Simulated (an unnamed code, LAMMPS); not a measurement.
# Molecular dynamics of a frame of liquid K2Si2O5 from 1350 K, run at 400 K (117 atoms), part 2 of 2

Aim: follow a frame of liquid K2Si2O5 from 1350 K, run at 400 K (117 atoms) for a short time with forces from DFT, then look at structure and electrons in the last frame.

unnamed code; Kohn-Sham DFT, PBE, PAW (set soft_2), plane waves.

The cell: 26 K, 65 O and 26 Si. The network of bonds at the start is that of the classical potential that made the cell. The cell was made at 1350 K but the dynamics is set to 400 K: the trajectory isn't one at 1350 K. Only the Γ point is sampled, in a cell whose shortest periodic width is 13 Å.

So far, density (g/cm³): step 5 (local order late in the run) 2.22.

### Step 6. Single point at the last frame

The last frame is solved again with fuller output, to read the electronic structure of a thermally displaced geometry.

input.yaml reads:

```yaml
crystal:
  lattice:
    - [12.7679, 0.0, 0.0]
    - [0.0, 12.7679, 0.0]
    - [0.0, 0.0, 12.7679]
  atoms:
    - { symbol: K, position: [0.08789, 0.26521, 0.81867] }
    - { symbol: K, position: [0.44124, 0.34296, 0.02645] }
    - { symbol: K, position: [0.20674, 0.68806, 0.66569] }
    - { symbol: K, position: [0.86751, 0.80301, 0.4222] }
    - { symbol: K, position: [0.28647, 0.59294, 0.20778] }
    - { symbol: K, position: [0.10094, 0.37499, 0.24614] }
    - { symbol: K, position: [0.11932, 0.93336, 0.42769] }
    - { symbol: K, position: [0.40047, 0.63882, 0.94475] }
    - { symbol: K, position: [0.55959, 0.06414, 0.91903] }
    - { symbol: K, position: [0.97335, 0.41619, 0.70378] }
    - { symbol: K, position: [0.39438, 0.19203, 0.31458] }
    - { symbol: K, position: [0.04186, 0.72216, 0.08522] }
    - { symbol: K, position: [0.29477, 0.8236, 0.02359] }
    - { symbol: K, position: [0.74669, 0.51223, 0.63455] }
    - { symbol: K, position: [0.52207, 0.68854, 0.76605] }
    - { symbol: K, position: [0.14828, 0.94012, 0.82682] }
    - { symbol: K, position: [0.6336, 0.53696, 0.40843] }
    - { symbol: K, position: [0.28843, 0.40328, 0.77803] }
    - { symbol: K, position: [0.63792, 0.48977, 0.17224] }
    - { symbol: K, position: [0.65083, 0.86284, 0.57306] }
    - { symbol: K, position: [0.02912, 0.55286, 0.47093] }
    - { symbol: K, position: [0.46596, 0.77416, 0.32128] }
    - { symbol: K, position: [0.73187, 0.82626, 0.83005] }
    - { symbol: K, position: [0.49939, 0.96273, 0.18585] }
    - { symbol: K, position: [0.90713, 0.66881, 0.86462] }
    - { symbol: K, position: [0.15011, 0.19545, 0.05841] }
    - { symbol: O, position: [0.87292, 0.48144, 0.17328] }
    - { symbol: O, position: [0.59448, 0.19078, 0.6767] }
    - { symbol: O, position: [0.04284, 0.94627, 0.60485] }
    - { symbol: O, position: [0.86758, 0.39241, 0.53071] }
    - { symbol: O, position: [0.96978, 0.11613, 0.73818] }
    - { symbol: O, position: [0.68756, 0.27865, 0.23909] }
    - { symbol: O, position: [0.12053, 0.14706, 0.64505] }
    - { symbol: O, position: [0.07188, 0.17656, 0.32818] }
    - { symbol: O, position: [0.47368, 0.76037, 0.11598] }
    - { symbol: O, position: [0.23183, 0.30296, 0.56283] }
    - { symbol: O, position: [0.04453, 0.9007, 0.00028] }
    - { symbol: O, position: [0.98624, 0.50728, 0.99311] }
    - { symbol: O, position: [0.46256, 0.55031, 0.31101] }
    - { symbol: O, position: [0.62997, 0.95478, 0.37819] }
    - { symbol: O, position: [0.84136, 0.86497, 0.03474] }
    - { symbol: O, position: [0.59996, 0.89796, 0.00422] }
    - { symbol: O, position: [0.87549, 0.70416, 0.15896] }
    - { symbol: O, position: [0.73177, 0.07735, 0.19352] }
    - { symbol: O, position: [0.28592, 0.1916, 0.72411] }
    - { symbol: O, position: [0.80173, 0.57466, 0.99698] }
    - { symbol: O, position: [0.91932, 0.03965, 0.10284] }
    - { symbol: O, position: [0.17155, 0.61505, 0.99737] }
    - { symbol: O, position: [0.03399, 0.58729, 0.26031] }
    - { symbol: O, position: [0.2995, 0.11458, 0.51178] }
    - { symbol: O, position: [0.82947, 0.89314, 0.22732] }
    - { symbol: O, position: [0.73018, 0.59564, 0.82105] }
    - { symbol: O, position: [0.96721, 0.0965, 0.51052] }
    - { symbol: O, position: [0.31693, 0.42969, 0.40145] }
    - { symbol: O, position: [0.40102, 0.39324, 0.59088] }
    - { symbol: O, position: [0.87812, 0.19411, 0.90601] }
    - { symbol: O, position: [0.02012, 0.7773, 0.74716] }
    - { symbol: O, position: [0.62651, 0.68836, 0.96968] }
    - { symbol: O, position: [0.36694, 0.39589, 0.20647] }
    - { symbol: O, position: [0.78981, 0.20441, 0.58292] }
    - { symbol: O, position: [0.89306, 0.99245, 0.88845] }
    - { symbol: O, position: [0.71308, 0.2146, 0.04351] }
    - { symbol: O, position: [0.54654, 0.54057, 0.58664] }
    - { symbol: O, position: [0.66311, 0.04106, 0.57129] }
    - { symbol: O, position: [0.68565, 0.32735, 0.43997] }
    - { symbol: O, position: [0.46813, 0.03362, 0.49676] }
    - { symbol: O, position: [0.4656, 0.23121, 0.83838] }
    - { symbol: O, position: [0.54156, 0.16186, 0.14811] }
    - { symbol: O, position: [0.33212, 0.9321, 0.63518] }
    - { symbol: O, position: [0.03189, 0.74688, 0.52477] }
    - { symbol: O, position: [0.81847, 0.37459, 0.98035] }
    - { symbol: O, position: [0.51688, 0.35639, 0.34426] }
    - { symbol: O, position: [0.52939, 0.89884, 0.74805] }
    - { symbol: O, position: [0.22212, 0.51388, 0.54845] }
    - { symbol: O, position: [0.76109, 0.07954, 0.75687] }
    - { symbol: O, position: [0.57696, 0.16253, 0.38995] }
    - { symbol: O, position: [0.84727, 0.82646, 0.62941] }
    - { symbol: O, position: [0.30687, 0.93221, 0.41508] }
    [... 33 atom lines left out ...]
    - { symbol: Si, position: [0.5861, 0.27789, 0.76612] }
    - { symbol: Si, position: [0.29216, 0.42068, 0.52951] }
    - { symbol: Si, position: [0.58641, 0.04817, 0.45311] }
    - { symbol: Si, position: [0.48883, 0.4708, 0.67161] }
    - { symbol: Si, position: [0.11799, 0.49591, 0.96539] }
    - { symbol: Si, position: [0.58942, 0.79118, 0.06509] }
kpoints:
  mp_grid: { grid: [1, 1, 1] }
hamiltonian:
  xc: pbe
scf:
  occupations: { method: fermi_dirac, width: 0.116 }
output:
  forces: true
  stress: true
  populations: true
  dos:
    method: { smearing: { sigma: 0.15 } }
    de: 0.1
    projected: { site_lists: { K: [K], O: [O], Si: [Si] } }
  eigenvalues: true
  write_density: true
  write_potential: true
  volumetric_format: npy
  elf: true
```

Run with:

```bash
$ dft run input.yaml --threads 4 --pin off --max-ram 8192MiB --backend cpu --events-out ev --progress --plain --runs-dir out
```

Run time: 53 s. Hardware: 4 threads of Arm Neoverse V2, shared host; peak memory 2.9 GiB; 3.4 min of CPU time.

The program notes that the exchange-correlation potential is rough where the density is thin.

Numbers from this run:

```
free energy                                      : -93504.0691 eV
free energy per atom                             : -799.1801 eV/atom
SCF cycles                                       : 11
pressure                                         : -0.2618 GPa
r.m.s. force component                           : 1.219 eV/Å
longest force                                    : 4.882 eV/Å
Fermi energy                                     : 4.843 eV
gap (highest filled to lowest empty level) : 1.958 eV
spilling of the projection                       : 0.01085
```

Neighbours are counted within 3.48 Å (O-K), 2.16 Å (O-Si), the cutoffs taken from the dynamics.

Length of the force by element and coordination:

| element | coordination | atoms | mean length of the force (eV/Å) | spread | least | most |
| --- | --- | --- | --- | --- | --- | --- |
| K | all | 26 | 0.698 | 0.336 | 0.143 | 1.62 |
| K | 2 | 2 | 0.520 | 0.137 | 0.383 | 0.657 |
| K | 4 | 3 | 0.527 | 0.208 | 0.234 | 0.689 |
| K | 5 | 7 | 0.704 | 0.470 | 0.143 | 1.62 |
| K | 6 | 8 | 0.783 | 0.311 | 0.175 | 1.10 |
| K | 7 | 3 | 0.879 | 0.161 | 0.692 | 1.09 |
| K | 8 | 3 | 0.567 | 0.0599 | 0.502 | 0.646 |
| O | all | 65 | 1.76 | 0.999 | 0.101 | 4.88 |
| O | 2 | 5 | 1.97 | 0.959 | 0.995 | 3.54 |
| O | 3 | 19 | 1.77 | 0.952 | 0.523 | 3.50 |
| O | 4 | 26 | 1.71 | 1.02 | 0.101 | 4.88 |
| O | 5 | 13 | 1.81 | 1.07 | 0.441 | 4.15 |
| O | 6 | 2 | 1.28 | 0.492 | 0.784 | 1.77 |
| Si | all | 26 | 2.92 | 0.873 | 1.28 | 4.31 |

Löwdin charges by element and coordination (they lack the spilled electrons, 0.068 e an atom on average):

| element | coordination | atoms | mean charge (e) | spread | least | most |
| --- | --- | --- | --- | --- | --- | --- |
| K | all | 26 | 0.867 | 0.0103 | 0.845 | 0.886 |
| K | 2 | 2 | 0.880 | 0.0059 | 0.874 | 0.886 |
| K | 4 | 3 | 0.862 | 0.0082 | 0.854 | 0.873 |
| K | 5 | 7 | 0.861 | 0.009 | 0.845 | 0.870 |
| K | 6 | 8 | 0.868 | 0.0078 | 0.852 | 0.879 |
| K | 7 | 3 | 0.878 | 0.007 | 0.870 | 0.886 |
| K | 8 | 3 | 0.863 | 0.0087 | 0.856 | 0.875 |
| O | all | 65 | -0.878 | 0.0907 | -1.05 | -0.761 |
| O | 2 | 5 | -0.779 | 0.0134 | -0.802 | -0.761 |
| O | 3 | 19 | -0.816 | 0.044 | -0.966 | -0.766 |
| O | 4 | 26 | -0.903 | 0.0875 | -1.05 | -0.775 |
| O | 5 | 13 | -0.933 | 0.0791 | -1.02 | -0.816 |
| O | 6 | 2 | -1.02 | 0.0139 | -1.03 | -1.00 |
| Si | all | 26 | 1.63 | 0.0839 | 1.43 | 1.75 |

Density of states as counts of states in windows of 1 eV (from the Fermi level), total and the larger projections:

| from (eV) | to (eV) | total | O p | Si p | K s | O s | K p |
| --- | --- | --- | --- | --- | --- | --- | --- |
| -18 | -17 | 20.8 | 0.4 | 2.5 | 0.3 | 16.3 | 0.4 |
| -17 | -16 | 5.7 | 0.0 | 0.7 | 0.1 | 4.5 | 0.3 |
| -16 | -15 | 12.9 | 0.1 | 0.0 | 0.0 | 0.1 | 12.7 |
| -15 | -14 | 50.3 | 0.4 | 0.1 | 0.1 | 0.4 | 49.3 |
| -14 | -13 | 83.2 | 0.9 | 0.2 | 0.1 | 0.5 | 81.4 |
| -13 | -12 | 10.5 | 0.8 | 0.1 | 0.0 | 0.2 | 9.2 |
| -12 | -11 | 8.4 | 5.5 | 0.5 | 0.0 | 0.4 | 0.1 |
| -11 | -10 | 10.7 | 7.1 | 0.9 | 0.0 | 0.6 | 0.1 |
| -10 | -9 | 13.6 | 9.5 | 1.7 | 0.0 | 0.6 | 0.0 |
| -9 | -8 | 25.4 | 18.7 | 4.4 | 0.0 | 0.7 | 0.1 |
| -8 | -7 | 22.3 | 16.8 | 3.9 | 0.0 | 0.7 | 0.1 |
| -7 | -6 | 26.5 | 21.7 | 2.5 | 0.1 | 1.3 | 0.1 |
| -6 | -5 | 59.1 | 50.1 | 3.9 | 0.4 | 2.4 | 0.3 |
| -5 | -4 | 71.3 | 63.6 | 3.2 | 0.6 | 1.8 | 0.3 |
| -4 | -3 | 56.2 | 51.0 | 2.0 | 0.7 | 0.9 | 0.3 |
| -3 | -2 | 61.2 | 56.6 | 1.9 | 0.6 | 0.4 | 0.3 |
| -2 | -1 | 32.9 | 31.2 | 0.4 | 0.2 | 0.1 | 0.1 |
| -1 | 0 | 1.5 | 1.5 | 0.0 | 0.0 | 0.0 | 0.0 |
| 0 | 1 | 1.1 | 0.0 | 0.0 | 0.9 | 0.1 | 0.0 |
| 1 | 2 | 3.1 | 0.2 | 0.1 | 2.0 | 0.3 | 0.0 |
| 2 | 3 | 12.1 | 1.0 | 0.7 | 6.6 | 1.0 | 0.1 |
| 3 | 4 | 24.2 | 2.2 | 3.1 | 7.9 | 1.8 | 0.1 |
| 4 | 5 | 47.7 | 3.4 | 8.2 | 7.6 | 2.6 | 0.1 |

Between -26 and -18 eV lie 103 more states.

The stored curve holds about 676 of the 728 electrons; the rest, give or take the few that broadening carries across the Fermi level, lie in deeper levels below its range.

The levels nearest the highest filled one (over half full), pooled over k-points and spins:

| level less the highest filled one (eV) | occupation |
| --- | --- |
| -0.470 | 2 |
| -0.388 | 2 |
| -0.363 | 2 |
| -0.333 | 2 |
| -0.122 | 2 |
| 0 | 2 |
| 1.96 | 0.001 |
| 2.79 | 0 |
| 3.07 | 0 |
| 3.38 | 0 |
| 3.63 | 0 |
| 3.77 | 0 |

Valence density in the ac plane at fractional y = 0.191, with atoms of K and O and Si within 0.2 Å of it. It is the smooth field of the valence electrons, not physical close to the nuclei.

Ten steps, logarithmic in the rise over the least value, from '0' (0.0 e/Å³) to '9' (6.7 e/Å³), each cell a mean:
```
000123323676421000000001344433455320
000000124788632122110001122235799631
011111113566533455421112332235799741
123432111234334677532123432223465421
224442112344334566532222322111222222
222221124787643333223332211111111233
222232235999631111246775322111001233
123565435777421000258997433322100122
124676543443210000147876434565410001
112455432232100000012333335899631001
111122233343210000000011134788631111
110000122343210000000000012454321122
210000001222210000123321101122222222
222110000011111001257753110123454433
455532000001345432368874210125676533
579963100013688863356753210124665434
578863100013688863123332211012233223
245531000002467642111222322100000011
011110000000122212344333433110000000
000000000000000013677643333210000000
000234421000000024788652233210000000
002578763100000012455434566421000000
003688874100000001122224798641000000
002477753232210000000013688642111000
```
Columns run along a (12.8 Å), rows up along c (12.8 Å). Atoms in or near the plane, at fractional coordinates: K at (0.39, 0.31), K at (0.15, 0.06), O at (0.59, 0.68), O at (0.07, 0.33), O at (0.29, 0.72), O at (0.88, 0.91), O at (0.79, 0.58), Si at (0.24, 0.60), Si at (0.66, 0.15).

ELF in the ac plane at fractional y = 0.191, with atoms of K and O and Si within 0.2 Å of it. It is the smooth field of the valence electrons, not physical close to the nuclei.

Ten even steps from '0' (0.00) to '9' (0.86), each cell a mean:
```
000355314999851000000002466524688862
000000048988851123100000111248978984
002320036889842578720014653137867972
037873001344226999961036763013688620
025873002455326898752113431000232111
301210038989842454213542000010001366
410232138847961000158887411100002588
114898426998851000588569732322100244
027999731565310000589998536888730000
014787621112100000146653248868961000
200233211234320000000000137888840023
310000112355531000000000013676410134
210000001245420000246531000122221123
333321000111001001689974100035776432
688875200001478730698897200158999832
887898410016999982278985200048988624
888898410037997994023432110003443225
678885200015899971000112331000000014
234320000001344201565423442000000001
000000100000000037998851211100000000
001467763000000158988961123200000000
015999997100000036898633799741000000
016997896001100001443116988973000000
004899972257530000000016999952122210
```
Columns run along a (12.8 Å), rows up along c (12.8 Å). Atoms in or near the plane, at fractional coordinates: K at (0.39, 0.31), K at (0.15, 0.06), O at (0.59, 0.68), O at (0.07, 0.33), O at (0.29, 0.72), O at (0.88, 0.91), O at (0.79, 0.58), Si at (0.24, 0.60), Si at (0.66, 0.15).

Mean Löwdin charges: K +0.87, O -0.88, Si +1.63 e (they miss 1.1 % of the electrons, so they add up to more than the cell's charge). The largest share in the top eV of filled states is O p (97 % of the projected weight), and in the lowest eV of empty states K s (74 % of the projected weight).

The surroundings of O48, which has 5 bonded neighbours where the commonest count for O is 4, nearest first, numbered as they follow in the input and with coordinates relative to it.

| atom | x | y | z | distance (Å) | bonds | Löwdin charge (e) | Fx | Fy | Fz (eV/Å) |
| --- | --- | --- | --- | --- | --- | --- | --- | --- | --- |
| O48 | 0.00 | 0.00 | 0.00 | 0.00 | 5 | -1.02 | 0.33 | -1.64 | -0.61 |
| Si116 | -0.68 | -1.52 | -0.41 | 1.72 | 4 | 1.48 | -0.33 | 2.23 | -2.31 |
| K12 | -1.66 | 1.37 | 1.12 | 2.42 | 6 | 0.87 | 0.94 | -0.09 | -0.22 |
| O38 | -2.37 | -1.38 | -0.05 | 2.74 | 4 | -0.83 | -0.99 | -0.34 | 0.79 |
| O84 | -0.14 | -2.71 | 0.49 | 2.76 | 4 | -0.98 | 0.39 | -1.50 | 0.11 |
| O83 | -0.83 | -1.77 | -2.20 | 2.95 | 4 | -1.05 | 0.54 | -0.04 | 3.03 |
| K8 | 2.92 | 0.30 | -0.67 | 3.01 | 6 | 0.85 | -0.09 | -0.96 | 0.10 |
| K5 | 1.47 | -0.28 | 2.69 | 3.07 | 6 | 0.87 | -0.53 | -0.39 | -0.37 |
| K13 | 1.57 | 2.66 | 0.33 | 3.11 | 4 | 0.87 | -0.43 | 0.38 | -0.37 |

The column of bonds counts only the pairs O-K within 3.48 Å, O-Si within 2.16 Å; other neighbours, such as metal atoms beside each other in a compound, aren't counted, and periodic images can show an atom twice.

### Step 7. What came out

| Property | Result |
| --- | --- |
| mean temperature, second half | 1197 K |
| temperature swing, second half | 92.92 K |
| slope of the conserved energy against time, by least squares | -1.65 meV/atom/ps |
| free energy per atom | -799.1801 eV/atom |
| pressure | -0.2618 GPa |
| r.m.s. force component | 1.219 eV/Å |
| gap (highest filled to lowest empty level) | 1.958 eV |
| wall time of the 3 DFT runs | 33 min |

What this shows: Over the second half of 110 fs the temperature averages 1197 K, falling from about 1271 to 1094 K (means over the first and last quarter of that half). The conserved energy stays within 0.70 meV/atom, peak to peak. The mean temperature of 1197 K lies well off the 400 K of the input, so the thermostat hasn't yet brought the run to equilibrium. The count of bonds goes from 231 in the first frame to 248 in the last, by one set of cutoffs: 22 pairs passed out of them and 39 came within. The run spans 0.11 ps, too short for its means to be equilibrium values. With the cutoffs above, 31 % of K atoms have 6, 40 % of O atoms have 4 and all Si atoms have 4 bonded neighbours. 60 % of the oxygens bridge two formers (Si) and 40 % are non-bridging.

Between filled and empty levels lie 1.96 eV (at Γ alone); a semilocal functional tends to put such gaps too low. In a disordered cell it changes from sample to sample and from frame to frame.

Caveats: The network of bonds at the start is that of the classical potential that made the cell; in DFT 22 of its 231 bonded pairs passed out of the cutoffs and 39 came within them. The stress is far from hydrostatic: its diagonal is -0.6, 1.7, -1.9 GPa, compression counted positive. The pressure of a single frame lacks the kinetic term, about 0.93 GPa here.

[Logs are printed without paths, hosts, clocks, repeated set-up lines and the standing remarks that a program may print on its own settings, such as how far it seeks lower states.]

[Hosts, paths, dates, database ids (printed as entryN), source tags and the programs' standing remarks are cut or masked in the printed files.]
